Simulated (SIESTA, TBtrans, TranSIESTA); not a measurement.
# Transport through 1 layer of NaF(001) between Mo(100) leads, first of a series, part 3 of 5

How does the conductance change along a series of junctions, the first being 1 layer of NaF(001) between Mo(100) leads? The current runs along the third cell vector; the first and last atoms are layers of the leads.

SIESTA 5.4.2, TranSIESTA 5.4.2 and TBtrans 5.4.2; LDA, numerical atomic orbitals (SZP), PseudoDojo norm-conserving files converted to PSML; Green functions with half-infinite leads (the session's first sound run).

So far, conductance (G₀): step 4 (transmission at zero bias, 15 atoms, case layers 1) 0.0879. Also open channels of the lead: step 4 1.69.

### 5. Self-consistent junction, 0 V, 16 atoms, case layers 2

This step: LDA, numerical atomic orbitals (SZP), PseudoDojo norm-conserving files converted to PSML; open system by non-equilibrium Green functions (TranSIESTA 5.4.2).

System of this step: 2 layers of NaF(001) between Mo(100) leads. The cell holds 16 atoms: 12 Mo, 2 F and 2 Na. Its edges and angles: a = 3.160 Å, b = 3.160 Å, c = 24.730 Å, α = 90.0°, β = 90.0°, γ = 90.0°. Regions: left electrode layer, 4 atoms (4 Mo); scattering region, 8 atoms (4 Mo, 2 F and 2 Na); right electrode layer, 4 atoms (4 Mo). The structure's axis is c.

Changed here: layers 2.

Input file DEV.fdf:

```
SystemLabel DEV
NumberOfAtoms 16
NumberOfSpecies 3
%block ChemicalSpeciesLabel
  1 42 Mo
  2 9 F
  3 11 Na
%endblock ChemicalSpeciesLabel
LatticeConstant 1.0 Ang
%block LatticeVectors
  3.160000 0.000000 0.000000
  0.000000 3.160000 0.000000
  0.000000 0.000000 24.730000
%endblock LatticeVectors
AtomicCoordinatesFormat Ang
%block AtomicCoordinatesAndAtomicSpecies
  0.000000 0.000000 0.790000 1
  1.580000 1.580000 2.370000 1
  0.000000 0.000000 3.950000 1
  1.580000 1.580000 5.530000 1
  0.000000 0.000000 7.110000 1
  1.580000 1.580000 8.690000 1
  1.580000 1.580000 11.190000 2
  0.000000 0.000000 11.190000 3
  0.000000 0.000000 13.540000 2
  1.580000 1.580000 13.540000 3
  0.000000 0.000000 16.040000 1
  1.580000 1.580000 17.620000 1
  0.000000 0.000000 19.200000 1
  1.580000 1.580000 20.780000 1
  0.000000 0.000000 22.360000 1
  1.580000 1.580000 23.940000 1
%endblock AtomicCoordinatesAndAtomicSpecies
XC.Functional LDA
XC.Authors PW92
PAO.BasisSize SZP
PAO.EnergyShift 0.01 Ry
PAO.SplitNorm 0.15
Mesh.Cutoff 300 Ry
ElectronicTemperature 300 K
Spin non-polarized
MaxSCFIterations 200
SCF.MustConverge true
SCF.DM.Tolerance 0.002
SCF.H.Tolerance 0.03 eV
TS.SCF.DM.Tolerance 0.0001
TS.SCF.H.Tolerance 2.205e-04 Ry
SCF.Mixer.Method Pulay
SCF.Mixer.Weight 0.05
SCF.Mixer.History 10
WriteMullikenPop 1
%block kgrid.MonkhorstPack
  8 0 0 0.0
  0 8 0 0.0
  0 0 2 0.0
%endblock kgrid.MonkhorstPack
%block TS.Elecs
  Left
  Right
%endblock TS.Elecs
%block TS.Elec.Left
  HS ELEC.TSHS
  DM-init bulk
  chemical-potential Left
  semi-inf-direction -A3
  electrode-position 1
  bulk true
  Eta 0.0001 eV
  Out-of-core true
  tbt.Out-of-core false
%endblock TS.Elec.Left
%block TS.Elec.Right
  HS ELEC.TSHS
  DM-init bulk
  chemical-potential Right
  semi-inf-direction +A3
  electrode-position end -1
  bulk true
  Eta 0.0001 eV
  Out-of-core true
  tbt.Out-of-core false
%endblock TS.Elec.Right
%block TS.ChemPots
  Left
  Right
%endblock TS.ChemPots
%block TS.ChemPot.Left
  mu V/2
  contour.eq
    begin
      C-Left
      T-Left
    end
%endblock TS.ChemPot.Left
%block TS.Contour.C-Left
  part circle
  from -80.0 eV + V/2 to -10 kT + V/2
  points 40
  method g-legendre
%endblock TS.Contour.C-Left
%block TS.Contour.T-Left
  part tail
  from prev to inf
  points 10
  method g-fermi
%endblock TS.Contour.T-Left
%block TS.ChemPot.Right
  mu -V/2
  contour.eq
    begin
      C-Right
      T-Right
    end
%endblock TS.ChemPot.Right
%block TS.Contour.C-Right
  part circle
  from -80.0 eV - V/2 to -10 kT - V/2
  points 40
  method g-legendre
%endblock TS.Contour.C-Right
%block TS.Contour.T-Right
  part tail
  from prev to inf
  points 10
  method g-fermi
%endblock TS.Contour.T-Right
TS.Elecs.Neglect.Principal true
TS.Contours.Eq.Pole 2.5 eV
%block TS.Contours.nEq
  neq
%endblock TS.Contours.nEq
%block TS.Contour.nEq.neq
  part line
  from -|V|/2 - 5 kT to |V|/2 + 5 kT
  delta 0.02 eV
  method mid-rule
%endblock TS.Contour.nEq.neq
Diag.ParallelOverK true
SaveElectrostaticPotential true
DM.UseSaveDM true
SolutionMethod transiesta
TS.Voltage 0 eV
TS.SCF.dQ.Converge false
TS.Contours.nEq.Eta 0.005 eV
```

Launch:

```console
OMP_NUM_THREADS=1 mpirun -n 4 siesta DEV.fdf > s1.scf0.out
```

What it wrote:

```text
[...]
initatomlists: Number of atoms, orbitals, and projectors:     16   190   258
siesta: k-grid: Number of k-points = 77
ts: Voltage                                         =    0.0000 Volts
Attempting to read DM, EDM from TSDE file... Failed...
Attempting to read DM from file... Failed...
InitMesh: MESH = 36 x 36 x 270 = 349920
[...]
iscf     Eharris(eV)        E_KS(eV)     FreeEng(eV)     dDmax    Ef(eV) dHmax(eV)
[...]
ts-scf:   17   -33435.982818   -33435.769058   -33435.769058  0.000733 -3.852064  0.121125
[...]
ts-scf:   19   -33435.725238   -33435.767369   -33435.767369  0.000073 -3.852064  0.008502
ts-q:    86.869    54.839     1.145    54.839     1.145 -0.153E-02
ts-scf:   20   -33435.797359   -33435.782340   -33435.782340  0.000049 -3.852064  0.001560
[...]
SCF Convergence by DM+H criterion
max |DM_out - DM_in|         :     0.0000486145
max |H_out - H_in|      (eV) :     0.0015604687
     Q(TS) - Q(dev)          :    -0.0015345710
SCF cycle converged after 20 iterations
Total charge                  [Q]  :    199.99847
Excess charge                [dQ]  : -1.53457E-03
siesta:         Total =  -26785.271658
siesta:         Fermi =      -3.852064
Job completed
```

Elapsed: 94 s, on 4 MPI ranks of Arm Neoverse V1, shared host; peak memory 0.96 GiB.

The open region is not held to a fixed charge; it ends 0.0015 electron under neutrality, which is small.

### 6. T(E) at 0 V, 16 atoms, case layers 2

This step: LDA, numerical atomic orbitals (SZP), PseudoDojo norm-conserving files converted to PSML; open system by non-equilibrium Green functions (TBtrans 5.4.2).

Input file TBT.fdf:

```
TS.Voltage 0 eV
%block TBT.k
  16 0 0 0.0
  0 16 0 0.0
  0 0 1 0.0
%endblock TBT.k
%block TBT.Contour.line
  from -1.02 eV to 1.02 eV
  delta 0.04 eV
  method mid-rule
%endblock TBT.Contour.line
TBT.T.Bulk true
TBT.DOS.Gf true
TBT.T.Eig 0
TBT.Elecs.Eta 0.0001 eV
%include DEV.fdf
```

Launch:

```console
OMP_NUM_THREADS=1 mpirun -n 4 tbtrans TBT.fdf > s1.tbt0.out
```

What it wrote:

```text
[set-up: chosen lines alone; mixer, timer, moment and ruler lines and repeats of a warning are left out throughout]
                           *  WELCOME TO TBtrans  *
reinit: Reading from file TBT.fdf
reinit: System Label: DEV
tbt: Number of transport k-points = 130
tbt: Electronic temperature (reference)             =  300.0000 K
tbt: No applied bias
tbt:           >> Electrodes <<
tbt: >> Left
tbt:   Chemical shift                               =    0.000000 eV
tbt:   Electronic temperature                       =  300.000000 K
[...]
tbt:   Chemical shift                               =    0.000000 eV
tbt:   Electronic temperature                       =  300.000000 K
tbt:   Electrode self-energy imaginary Eta          =  0.1000E-03 eV
ts:              >> TBtrans contour <<
 Left principal cell is perfect!
 Right principal cell is perfect!
Region (8): [A]-device
  [ 5 -- 12 ]
  [ 1 -- 4 ]
  [ 13 -- 16 ]
  [ 8 -- 12 ]
Region (2): [TRI] device region
tbt: [memory] sum of electrode and sparse: 4.336 MB
tbt: Estimated file size of DEV.TBT.nc: 4.890 MB
[...]
Currents (ensure entire Fermi function window):
Left -> Right, V [V] / I [A]:  0.00000     V /  0.00000     A
Left -> Right, V [V] / P [W]:  0.00000     V /  0.00000     W
```

The job ended after 32 s (4 MPI ranks; peak memory 0.18 GiB).

One spin. Table of transmission by energy, zero at the Fermi level:

energy (eV), transmission and a bar:
```
   -1.000     0.0003 
   -0.920     0.0004 
   -0.880     0.0007 
   -0.800     0.0014 
   -0.720     0.0012 
   -0.640     0.0047 #
   -0.600     0.0194 ######
   -0.520     0.0182 ######
   -0.440     0.0027 #
   -0.360     0.0008 
   -0.320     0.0009 
   -0.240     0.0017 
   -0.160     0.0042 #
   -0.120     0.0064 ##
   -0.040     0.0086 ###
    0.000     0.0092 ###
    0.040     0.0099 ###
    0.120     0.0125 ####
    0.160     0.0146 ####
    0.240     0.0264 ########
    0.320     0.0711 ######################
    0.360     0.0474 ###############
    0.440     0.0529 ################
    0.520     0.0520 ################
    0.600     0.0560 #################
    0.640     0.0601 ###################
    0.720     0.0714 ######################
    0.800     0.0810 #########################
    0.880     0.0924 #############################
    0.920     0.0877 ###########################
    1.000     0.0959 ##############################
```

The conductance is 0.00926 G0, 0.11 times that of the case layers 1. The thermopower is negative, since T(E) rises through the Fermi level. Per area that is a resistance of 0.139 Ω µm².

### 7. The junction at zero bias, 19 atoms, case layers 3

This step: LDA, numerical atomic orbitals (SZP), PseudoDojo norm-conserving files converted to PSML; open system by non-equilibrium Green functions (TranSIESTA 5.4.2).

System of this step: 3 layers of NaF(001) between Mo(100) leads. The cell holds 19 atoms: 13 Mo, 3 F and 3 Na. Cell: a = 3.160 Å, b = 3.160 Å, c = 28.660 Å, α = 90.0°, β = 90.0°, γ = 90.0°. Regions: left electrode layer, 4 atoms (4 Mo); scattering region, 11 atoms (5 Mo, 3 F and 3 Na); right electrode layer, 4 atoms (4 Mo). The structure's axis is c.

Changed here: layers 3.

Edit DEV.fdf of step 5 so:

```diff
@@ -1,3 +1,3 @@
 SystemLabel DEV
-NumberOfAtoms 16
+NumberOfAtoms 19
 NumberOfSpecies 3
@@ -12,3 +12,3 @@
   0.000000 3.160000 0.000000
-  0.000000 0.000000 24.730000
+  0.000000 0.000000 28.660000
 %endblock LatticeVectors
@@ -26,8 +26,11 @@
   1.580000 1.580000 13.540000 3
-  0.000000 0.000000 16.040000 1
-  1.580000 1.580000 17.620000 1
-  0.000000 0.000000 19.200000 1
-  1.580000 1.580000 20.780000 1
-  0.000000 0.000000 22.360000 1
-  1.580000 1.580000 23.940000 1
+  1.580000 1.580000 15.890000 2
+  0.000000 0.000000 15.890000 3
+  1.580000 1.580000 18.390000 1
+  0.000000 0.000000 19.970000 1
+  1.580000 1.580000 21.550000 1
+  0.000000 0.000000 23.130000 1
+  1.580000 1.580000 24.710000 1
+  0.000000 0.000000 26.290000 1
+  1.580000 1.580000 27.870000 1
 %endblock AtomicCoordinatesAndAtomicSpecies
```

Launch:

```console
OMP_NUM_THREADS=1 mpirun -n 4 siesta DEV.fdf > s2.scf0.out
```

What it wrote:

```text
[...]
initatomlists: Number of atoms, orbitals, and projectors:     19   220   297
siesta: k-grid: Number of k-points = 77
ts: Voltage                                         =    0.0000 Volts
Attempting to read DM, EDM from TSDE file... Failed...
Attempting to read DM from file... Failed...
InitMesh: MESH = 36 x 36 x 300 = 388800
[...]
iscf     Eharris(eV)        E_KS(eV)     FreeEng(eV)     dDmax    Ef(eV) dHmax(eV)
[...]
ts-scf:   17   -37261.154535   -37261.127269   -37261.127269  0.000233 -3.848934  0.021880
[...]
ts-scf:   19   -37261.114122   -37261.116030   -37261.116030  0.000105 -3.848934  0.004156
ts-q:   116.873    54.839     1.142    54.839     1.145 -0.722E-03
ts-scf:   20   -37261.136248   -37261.126132   -37261.126132  0.000099 -3.848934  0.002518
[...]
SCF Convergence by DM+H criterion
max |DM_out - DM_in|         :     0.0000990450
max |H_out - H_in|      (eV) :     0.0025178675
     Q(TS) - Q(dev)          :    -0.0007215713
SCF cycle converged after 20 iterations
Total charge                  [Q]  :    229.99928
Excess charge                [dQ]  : -7.21571E-04
siesta:         Total =  -30610.615450
siesta:         Fermi =      -3.848934
Job completed
```

The job ended after 1.8 min (4 MPI ranks; peak memory 1 GiB).

The open region is not held to a fixed charge; it ends 7.2e-4 electron under neutrality, which is small. The largest force on an atom between the electrode layers and over 3 Å from them is 1.3 eV/Å, so this geometry lies well off its minimum at this level.

### 8. T(E) at 0 V, 19 atoms, case layers 3

This step: LDA, numerical atomic orbitals (SZP), PseudoDojo norm-conserving files converted to PSML; open system by non-equilibrium Green functions (TBtrans 5.4.2).

TBT.fdf is that of step 6.

Launch:

```console
OMP_NUM_THREADS=1 mpirun -n 4 tbtrans TBT.fdf > s2.tbt0.out
```

What it wrote:

```text
[set-up: chosen lines alone; mixer, timer, moment and ruler lines and repeats of a warning are left out throughout]
                           *  WELCOME TO TBtrans  *
reinit: Reading from file TBT.fdf
reinit: System Label: DEV
tbt: Number of transport k-points = 130
tbt: Electronic temperature (reference)             =  300.0000 K
tbt: No applied bias
tbt:           >> Electrodes <<
tbt: >> Left
tbt:   Chemical shift                               =    0.000000 eV
tbt:   Electronic temperature                       =  300.000000 K
[...]
tbt:   Chemical shift                               =    0.000000 eV
tbt:   Electronic temperature                       =  300.000000 K
tbt:   Electrode self-energy imaginary Eta          =  0.1000E-03 eV
ts:              >> TBtrans contour <<
 Left principal cell is perfect!
 Right principal cell is perfect!
Region (11): [A]-device
  [ 5 -- 15 ]
  [ 1 -- 4 ]
  [ 16 -- 19 ]
  [ 12 -- 15 ]
Region (3): [TRI] device region
tbt: [memory] sum of electrode and sparse: 4.832 MB
tbt: Estimated file size of DEV.TBT.nc: 5.649 MB
[...]
Currents (ensure entire Fermi function window):
Left -> Right, V [V] / I [A]:  0.00000     V /  0.00000     A
Left -> Right, V [V] / P [W]:  0.00000     V /  0.00000     W
```

Wall time 32 s (4 MPI ranks); peak memory 0.19 GiB.

One spin. Table of transmission by energy, zero at the Fermi level:

| energy (eV) | transmission |
| --- | --- |
| -1.000 | 5.3e-5 |
| -0.960 | 6.8e-5 |
| -0.880 | 3.1e-4 |
| -0.840 | 5.7e-4 |
| -0.800 | 5.6e-4 |
| -0.720 | 4.8e-4 |
| -0.680 | 4.4e-4 |
| -0.640 | 0.00114 |
| -0.560 | 8.5e-4 |
| -0.520 | 0.00407 |
| -0.440 | 0.00127 |
| -0.400 | 0.00171 |
| -0.360 | 2.9e-4 |
| -0.280 | 3.7e-4 |
| -0.240 | 0.00330 |
| -0.200 | 3.8e-4 |
| -0.120 | 0.00161 |
| -0.080 | 0.00212 |
| -0.040 | 0.00248 |
| 0.000 | 0.00278 |
| 0.040 | 0.00316 |
| 0.080 | 0.00369 |
| 0.120 | 0.00450 |
| 0.200 | 0.00770 |
| 0.240 | 0.0116 |
| 0.280 | 0.0188 |
| 0.360 | 0.0312 |
| 0.400 | 0.0362 |
| 0.440 | 0.0354 |
| 0.520 | 0.0339 |
| 0.560 | 0.0349 |
| 0.640 | 0.0426 |
| 0.680 | 0.0491 |
| 0.720 | 0.0563 |
| 0.800 | 0.0681 |
| 0.840 | 0.0724 |
| 0.880 | 0.0802 |
| 0.960 | 0.0882 |
| 1.000 | 0.100 |

The conductance is 0.00283 G0, 0.032 times that of the case layers 1. The thermopower is negative, since T(E) rises through the Fermi level. Per area that is a resistance of 0.455 Ω µm².

### 9. Self-consistent junction, 0 V, 20 atoms, case layers 4

This step: LDA, numerical atomic orbitals (SZP), PseudoDojo norm-conserving files converted to PSML; open system by non-equilibrium Green functions (TranSIESTA 5.4.2).

System of this step: 4 layers of NaF(001) between Mo(100) leads. The cell holds 20 atoms: 12 Mo, 4 F and 4 Na. Its edges and angles: a = 3.160 Å, b = 3.160 Å, c = 29.430 Å, α = 90.0°, β = 90.0°, γ = 90.0°. Regions: left electrode layer, 4 atoms (4 Mo); scattering region, 12 atoms (4 Mo, 4 F and 4 Na); right electrode layer, 4 atoms (4 Mo). The structure's axis is c.

Changed here: layers 4.

Edit DEV.fdf of step 7 so:

```diff
@@ -1,3 +1,3 @@
 SystemLabel DEV
-NumberOfAtoms 19
+NumberOfAtoms 20
 NumberOfSpecies 3
@@ -12,3 +12,3 @@
   0.000000 3.160000 0.000000
-  0.000000 0.000000 28.660000
+  0.000000 0.000000 29.430000
 %endblock LatticeVectors
@@ -28,9 +28,10 @@
   0.000000 0.000000 15.890000 3
-  1.580000 1.580000 18.390000 1
-  0.000000 0.000000 19.970000 1
-  1.580000 1.580000 21.550000 1
-  0.000000 0.000000 23.130000 1
-  1.580000 1.580000 24.710000 1
-  0.000000 0.000000 26.290000 1
-  1.580000 1.580000 27.870000 1
+  0.000000 0.000000 18.240000 2
+  1.580000 1.580000 18.240000 3
+  0.000000 0.000000 20.740000 1
+  1.580000 1.580000 22.320000 1
+  0.000000 0.000000 23.900000 1
+  1.580000 1.580000 25.480000 1
+  0.000000 0.000000 27.060000 1
+  1.580000 1.580000 28.640000 1
 %endblock AtomicCoordinatesAndAtomicSpecies
```

Launch:

```console
OMP_NUM_THREADS=1 mpirun -n 4 siesta DEV.fdf > s3.scf0.out
```

What it wrote:

```text
[...]
initatomlists: Number of atoms, orbitals, and projectors:     20   224   300
siesta: k-grid: Number of k-points = 77
ts: Voltage                                         =    0.0000 Volts
Attempting to read DM, EDM from TSDE file... Failed...
Attempting to read DM from file... Failed...
InitMesh: MESH = 36 x 36 x 320 = 414720
[...]
iscf     Eharris(eV)        E_KS(eV)     FreeEng(eV)     dDmax    Ef(eV) dHmax(eV)
[...]
ts-scf:   17   -37258.735417   -37258.832009   -37258.832009  0.000249 -3.854525  0.011492
[...]
ts-scf:   19   -37258.819838   -37258.807427   -37258.807427  0.000052 -3.854525  0.006907
ts-q:   118.876    54.839     1.141    54.839     1.141 -0.247E-02
ts-scf:   20   -37258.816534   -37258.811977   -37258.811977  0.000018 -3.854525  0.001477
[...]
SCF Convergence by DM+H criterion
max |DM_out - DM_in|         :     0.0000184274
max |H_out - H_in|      (eV) :     0.0014767338
     Q(TS) - Q(dev)          :    -0.0024744564
SCF cycle converged after 20 iterations
Total charge                  [Q]  :    231.99753
Excess charge                [dQ]  : -2.47446E-03
siesta:         Total =  -30608.301296
siesta:         Fermi =      -3.854525
Job completed
```

It took 2 min on 4 MPI ranks; peak memory 1 GiB.

The open region is not held to a fixed charge; it ends 0.0025 electron under neutrality, which is small.

### 10. Transmission at zero bias, 20 atoms, case layers 4

This step: LDA, numerical atomic orbitals (SZP), PseudoDojo norm-conserving files converted to PSML; open system by non-equilibrium Green functions (TBtrans 5.4.2).

TBT.fdf is that of step 8.

Launch:

```console
OMP_NUM_THREADS=1 mpirun -n 4 tbtrans TBT.fdf > s3.tbt0.out
```

What it wrote:

```text
[set-up: chosen lines alone; mixer, timer, moment and ruler lines and repeats of a warning are left out throughout]
                           *  WELCOME TO TBtrans  *
reinit: Reading from file TBT.fdf
reinit: System Label: DEV
tbt: Number of transport k-points = 130
tbt: Electronic temperature (reference)             =  300.0000 K
tbt: No applied bias
tbt:           >> Electrodes <<
tbt: >> Left
tbt:   Chemical shift                               =    0.000000 eV
tbt:   Electronic temperature                       =  300.000000 K
[...]
tbt:   Chemical shift                               =    0.000000 eV
tbt:   Electronic temperature                       =  300.000000 K
tbt:   Electrode self-energy imaginary Eta          =  0.1000E-03 eV
ts:              >> TBtrans contour <<
 Left principal cell is perfect!
 Right principal cell is perfect!
Region (12): [A]-device
  [ 5 -- 16 ]
  [ 1 -- 4 ]
  [ 17 -- 20 ]
  [ 12 -- 16 ]
Region (3): [TRI] device region
tbt: [memory] sum of electrode and sparse: 4.821 MB
tbt: Estimated file size of DEV.TBT.nc: 5.750 MB
[...]
Currents (ensure entire Fermi function window):
Left -> Right, V [V] / I [A]:  0.00000     V /  0.00000     A
Left -> Right, V [V] / P [W]:  0.00000     V /  0.00000     W
```

It took 32 s on 4 MPI ranks; peak memory 0.22 GiB.

One spin. Table of transmission by energy, zero at the Fermi level:

energy (eV), log10 transmission and a bar from the least value:
```
   -1.000       -4.5 
   -0.960       -4.4 #
   -0.880       -4.0 ####
   -0.840       -3.9 #####
   -0.800       -4.0 #####
   -0.720       -4.0 ####
   -0.680       -3.9 #####
   -0.640       -3.5 ########
   -0.560       -3.4 ##########
   -0.520       -3.5 #########
   -0.440       -3.5 #########
   -0.400       -3.8 ######
   -0.360       -4.0 #####
   -0.280       -3.3 ##########
   -0.240       -3.2 ###########
   -0.200       -3.9 #####
   -0.120       -3.3 ##########
   -0.080       -3.2 ###########
   -0.040       -3.1 ############
    0.000       -3.1 #############
    0.040       -3.0 #############
    0.080       -2.9 ##############
    0.120       -2.8 ###############
    0.200       -2.5 ##################
    0.240       -2.2 ####################
    0.280       -2.0 ######################
    0.360       -1.6 #########################
    0.400       -1.6 ##########################
    0.440       -1.6 ##########################
    0.520       -1.6 ##########################
    0.560       -1.6 ##########################
    0.640       -1.4 ###########################
    0.680       -1.3 ############################
    0.720       -1.2 #############################
    0.800       -1.1 ##############################
    0.840       -1.1 ##############################
    0.880       -1.1 ##############################
    0.960       -1.2 ##############################
    1.000       -1.1 ##############################
```

The conductance is 9.0e-4 G0, 0.010 times that of the case layers 1. The thermopower is negative, since T(E) rises through the Fermi level. Per area that is a resistance of 1.44 Ω µm².

(Part 3 of 5 ends here.)

[Logs are printed without paths, hosts, clocks, repeated set-up lines and the standing remarks that a program may print on its own settings, such as how far it seeks lower states.]

[Hosts, paths, dates, database ids (printed as entryN), source tags and the programs' standing remarks are cut or masked in the printed files.]

[The hand estimate by Mott's formula is printed only where it lies within 25 % of the full integral.]
